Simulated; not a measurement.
# Y2CF2/Y2CF2 (MXene multilayer): the gap up the ladder of methods, part 2 of 2

What gap does each level of theory give for Y2CF2/Y2CF2 (MXene multilayer), and in what time?

Density functionals, hybrids and G0W0, plane waves, PAW. Known limits of the many-body steps: finite bands, screening cutoff and k mesh; no spin-orbit coupling in G0W0; screening cutoff under 40 eV in some runs.

So far. Step 3 (PBE+SOC on the 6×6×1 mesh): Over mesh and listed points the gap is 1.114 eV, from k = Γ to k = (0.500, 0.000, 0.000). The least direct gap found is 1.275 eV, at k = (0.500, 0.000, 0.000). PBE+SOC against PBE: 1.114 − 1.118 = −0.004 eV, with the same mesh, set of files (read in its fully relativistic form for the spin-orbit run) and cutoff, and both edges at the same k points.

## Step 5: G0W0@PBE, 6×6×1 mesh, 415 empty bands, screening to 50 eV

G0W0 replaces the xc potential by a self-energy built once from the orbitals of the start. Levels are corrected in the window of bands that the input names, at points of the mesh.

This step: G0W0 on PBE, plane waves, PAW.

Contents of input.yaml:

```yaml
crystal:
  lattice:
    - [3.5911971115, 0.0, 0.0]
    - [-1.7955985558, 3.1100679286, 0.0]
    - [0.0, 0.0, 46.3]
  atoms:
    - { symbol: C, position: [0.0, 0.0, 0.4297657445] }
    - { symbol: "Y", position: [0.3333333333, 0.6666666667, 0.4591384985] }
    - { symbol: "Y", position: [0.6666666667, 0.3333333333, 0.4002769167] }
    - { symbol: F, position: [0.6666666667, 0.3333333333, 0.4834332773] }
    - { symbol: F, position: [0.3333333333, 0.6666666667, 0.375222731] }
    - { symbol: C, position: [0.0, 0.0, 0.5702342555] }
    - { symbol: "Y", position: [0.3333333333, 0.6666666667, 0.5997230833] }
    - { symbol: "Y", position: [0.6666666667, 0.3333333333, 0.5408615015] }
    - { symbol: F, position: [0.6666666667, 0.3333333333, 0.624777269] }
    - { symbol: F, position: [0.3333333333, 0.6666666667, 0.5165667227] }
  periodic: [true, true, false]
kpoints:
  mp_grid: { grid: [6, 6, 1] }
hamiltonian:
  xc: pbe
scf:
  occupations: { method: fixed }
  convergence: { dr2_threshold: 1.0e-10 }
gw:
  n_empty_bands: 415
  ecut_chi: 50.0
  qp_bands: [v3, c3]
  qp_kpoints: band_edges
  screening: { model: contour_deformation }
```

Run with:

```
$ dft run input.yaml --threads 4 --pin off --max-ram 17510MiB --backend cpu --events-out ev --progress --plain --runs-dir out
```

Numbers of over 12 decimals in the logs are rounded to 6 here.

The log of the run:

```text
[...]
Crystal: 10 atoms, lattice volume = 517.119 Å³
Basis set: ecut = 420 eV, 9935 PW (Γ)
Bands: 50, of which v1, the nominal top of the filled ones, is band 40 counted from 1 (39 counted from 0)
Symmetry: 12 space group operations
[...]
k-points: 7 of 36
[...]
1    39     -4.3445   -16.7915     1.9388   -14.7879  0.7074    -4.4095    -4.4093  root
[...]
5    40     -4.7978   -16.9214     2.2967   -14.4217  0.7016    -5.0030    -5.0008  root
     5    41     -2.2165    -9.1087    -3.9391   -13.8362  0.7310    -1.3794    -1.4280  root
     5    42     -2.0574    -9.1828    -4.0264   -14.0069  0.7254    -1.2045    -1.2597  root
     5    43     -0.6170    -8.7177    -4.5737   -14.1275  0.6878     0.2349     0.2191  root
[key lines of the parts left out:]
SCF converged after 13 iterations
Free energy (F): -19142.998458 eV
Fermi energy:    -4.242699 eV
```

It took 4.5 min on 4 threads of Arm Neoverse V1, shared host; peak memory 3.5 GiB; 18 min of CPU time.

This step gave:

* bands summed: 455
* plane waves in the screening matrix: 401
* G0W0 gap over the corrected points: 1.895 eV
* k of the valence top: 0, 0, 0
* k of the conduction bottom: 0, -0.5, 0
* starting gap on the mesh: 1.118 eV
* Z at the valence top: 0.7092
* Z at the conduction bottom: 0.7423
* least direct G0W0 gap over the corrected points: 2.075 eV

Over 6 of 7 irreducible mesh points the G0W0 gap is 1.895 eV, from k = Γ to k = (0.000, -0.500, 0.000). The PBE gap of this run on the mesh is 1.118 eV. The two states that bound the G0W0 gap lie that far apart at the start, so the correction of the gap is 1.895 − 1.118 = +0.777 eV.

## Step 6: The ladder

Each gap is the least one over the points named; times are wall times on shared hosts, not benchmarks. A G0W0 time includes the run's own self-consistent start. Runs with listed points see these and the mesh alone, so an edge that moves elsewhere is missed. Rows marked * are further runs, not shown as steps, whose inputs differ from the G0W0 step on the same start in the columns given; solver thresholds can differ too. Symmetry makes (0.500, 0.000, 0.000) and (0.000, -0.500, 0.000) one point.

| level | mesh | files, cutoff | bands summed, screening | points | gap (eV) | valence top | conduction bottom | least direct gap (eV) | time |
| --- | --- | --- | --- | --- | --- | --- | --- | --- | --- |
| PBE | 6×6×1 | soft_2 PAW, 420 eV | - | mesh and path | 1.118 | Γ | (0.500, 0.000, 0.000) | 1.278 | 11 s |
| PBE+SOC | 6×6×1 | soft_2 PAW, 420 eV | - | mesh and listed points | 1.114 | Γ | (0.500, 0.000, 0.000) | 1.275 | 56 s |
| HSE06 | 6×6×1 | soft_2 PAW, 420 eV | - | mesh and listed points | 1.912 | Γ | (0.500, 0.000, 0.000) | 2.115 | 3.1 min |
| G0W0@PBE* | 6×6×1 | soft_2 PAW, 420 eV | 213, 28 eV | 6 of 7 irreducible mesh points | 1.804 | Γ | (0.000, -0.500, 0.000) | 1.960 | 91 s |
| G0W0@PBE | 6×6×1 | soft_2 PAW, 420 eV | 455, 50 eV | 6 of 7 irreducible mesh points | 1.895 | Γ | (0.000, -0.500, 0.000) | 2.075 | 4.5 min |

## Step 7: Results

```
PBE, over mesh and path                                          : 1.118 eV
PBE+SOC, over mesh and listed points                             : 1.114 eV
HSE06, over mesh and listed points                               : 1.912 eV
G0W0@PBE (455 bands, 6×6×1), over 6 of 7 irreducible mesh points : 1.895 eV
known limits                                                     : finite bands, screening cutoff and k mesh; no spin-orbit coupling in G0W0; screening cutoff under 40 eV in some runs
```

**Reading.** The rows run from 1.114 eV (PBE+SOC) to 1.912 eV (HSE06). They differ in bands and screening cutoff of G0W0 and the points over which the gap was sought as well as in level, so only pairs that share these are like for like. PBE+SOC against PBE: 1.114 − 1.118 = −0.004 eV, with the same mesh, set of files (read in its fully relativistic form for the spin-orbit run) and cutoff, and both edges at the same k points. The spin-orbit run sees mesh and listed points alone, so its gap is an upper bound: the coupling can move an edge off these points, and the change over the zone, its sign included where it is small, is not known. HSE06 against PBE: 1.912 − 1.118 = +0.794 eV, with the same mesh, files and cutoff, and both edges at the same k points. G0W0@PBE (455 bands, 6×6×1) moves the gap of its own start on the mesh by 1.895 − 1.118 = +0.777 eV, between the same two levels. Both edges that PBE shows over mesh and path lie at k points where levels were corrected. Levels at other points were not corrected, so a lower G0W0 gap elsewhere in the zone is not ruled out. What spin-orbit coupling does to the G0W0 levels was not computed, so no sum with the G0W0 gap is formed. For G0W0@PBE: from 213 bands and 28 eV to 455 bands and 50 eV the gap moves by 1.895 − 1.804 = +0.091 eV; bands and screening cutoff rise together, so their parts are not told apart. Two runs can't test a law of convergence, so the limit is not known. The G0W0 runs are scalar-relativistic. No pair of G0W0 runs that differ in the mesh alone is shown (6×6×1 is a supercell whose nearest images lie 22 Å apart), so the error from the mesh is not known here. G0W0 is shown with one set of atomic data (soft_2 PAW), so the error from the files is not known here. A screening cutoff under 40 eV is crude: G0W0@PBE with 213 bands at 28 eV. Here neighbouring layers have come within bonding distance, so this is no stack of separate sheets.

[Paths, hosts, dates, memory and timing lines, banners, echoed tables and standing remarks are left out of the program output.]

[Logs are printed without paths, hosts, clocks, repeated set-up lines and the standing remarks that a program may print on its own settings, such as how far it seeks lower states.]

[Runs of the session that timed out or met a known fault of the program may be left out.]

[Cells called generated may have been cut or substituted from an entry of the Crystallography Open Database or the Materials Project.]

[Hosts, paths, dates, database ids (printed as entryN), source tags and the programs' standing remarks are cut or masked in the printed files.]
